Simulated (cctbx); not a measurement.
# Accept or mend?

Cell a = 9.5400 Å, b = 9.5400 Å, c = 9.5400 Å, α = 90.00°, β = 90.00°, γ = 90.00°; space group Fd-3m (no. 227, origin choice 1). The compound is Mn2NiS4.

Simulated single-crystal data (cctbx): Ga Kα, λ = 1.3414 Å, to d = 0.83 Å, 50 % of the full sphere, strongest reflection 5000 counts, noise from counting, a 6 % proportional error and a noise floor of 2 counts (s.d.); no absorption, and some extinction, which the refinements don't model.

An anisotropic refinement with weights 1/σ² prints:

```text
Rint 0.057, 56 unique reflections to 0.83 A
cycle     R1     wR2    GooF  max shift (A)
   1  0.7159  0.9467  29.628   0.04093
   3  0.4264  0.6845  21.423   0.00001
final R1 0.4264 wR2 0.6845 GooF 21.423  parameters 6  data/parameter 9.3
atom        x        y        z      Ueq    occ   su(xyz)  su(Uiso or U11)
Ni1    0.50000  0.00000  0.50000  -0.0418  1.000  0.00000  0.0091  NPD
S1     0.12500  0.87500  0.37500  -0.0551  1.000  0.00000  0.0080  NPD
Mn1    0.11301  0.11301  0.38699  -0.0118  1.000  0.00178  0.0103  NPD
difference map: max 99.00 min -7.99 rms 9.38
Q1    0.1250  0.1250  0.6250   16   99.00  0.00 A from S1
Q2    0.0000  0.0000  0.0000    8   81.07  0.00 A from Ni1
Q3    0.1215  0.1215  0.3785   32   43.18  0.14 A from Mn1
Q4    0.0111  0.1771  0.3229   96    2.41  1.30 A from Mn1
Q5    0.0062  0.0798  0.4202   96    2.16  1.11 A from Mn1
Q6    0.0130  0.1030  0.3044  192    2.04  1.24 A from Mn1
```

**Question.** Can this result stand? If not, what is the likely fault?

Mend it. The fault: elements exchanged: Mn1 is S and S1 is Mn. Against the right model at the same level, R1 goes from 0.0212 to 0.4264 and GooF from 1.27 to 21.42, U of S1 shrinks from 0.0123 to -0.0551 Å², U of Ni1 shrinks from 0.0107 to -0.0418 Å², the top difference peak, 99.0 e/Å³, lies on S1 and Ni1, S1 and Mn1 go non-positive-definite. Mn1 has 9 electrons too many, yet its U moves the other way: dispersion, the scale or a false minimum can outweigh the electron count; S1 has 9 electrons too few and its U shrinks to make up, as expected.

The compound is Mn2NiS4. The right model at the same level gives:

```text
Rint 0.057, 56 unique reflections to 0.83 A
cycle     R1     wR2    GooF  max shift (A)
   1  0.0214  0.0414   1.294   0.00011
   2  0.0212  0.0407   1.274   0.00000
final R1 0.0212 wR2 0.0407 GooF 1.274  parameters 6  data/parameter 9.3
atom        x        y        z      Ueq    occ   su(xyz)  su(Uiso or U11)
Ni1    0.50000  0.00000  0.50000   0.0107  1.000  0.00000  0.0005
Mn1    0.12500  0.87500  0.37500   0.0123  1.000  0.00000  0.0004
S1     0.11542  0.11542  0.38458   0.0111  1.000  0.00008  0.0004
difference map: max 0.39 min -0.47 rms 0.14
Q1    0.0460  0.0460  0.9540   32    0.40  0.76 A from Ni1
Q2    0.0210  0.1797  0.8203   96    0.34  1.24 A from S1
Q3    0.0000  0.0000  0.4037   48    0.33  1.57 A from S1
Q4    0.0322  0.0322  0.1725   96    0.30  1.70 A from Ni1
Q5    0.0000  0.0000  0.6620   48    0.21  1.62 A from S1
Q6    0.0265  0.1819  0.3181   96    0.21  1.23 A from S1
```

The model is made up (kin elements in a known structure type, no relaxation), so it says nothing on whether the phase exists.

What the underlying runs cost (cctbx, Mn2NiS4), all on 1 thread of Arm Neoverse V2, shared host:

| run | wall time |
| --- | --- |
| refinement | 0.34 s |
| refinement (altered settings) | 0.39 s |

[Middle refinement cycles are left out of these outputs.]

[Logs are printed without paths, hosts, clocks, repeated set-up lines and the standing remarks that a program may print on its own settings, such as how far it seeks lower states.]
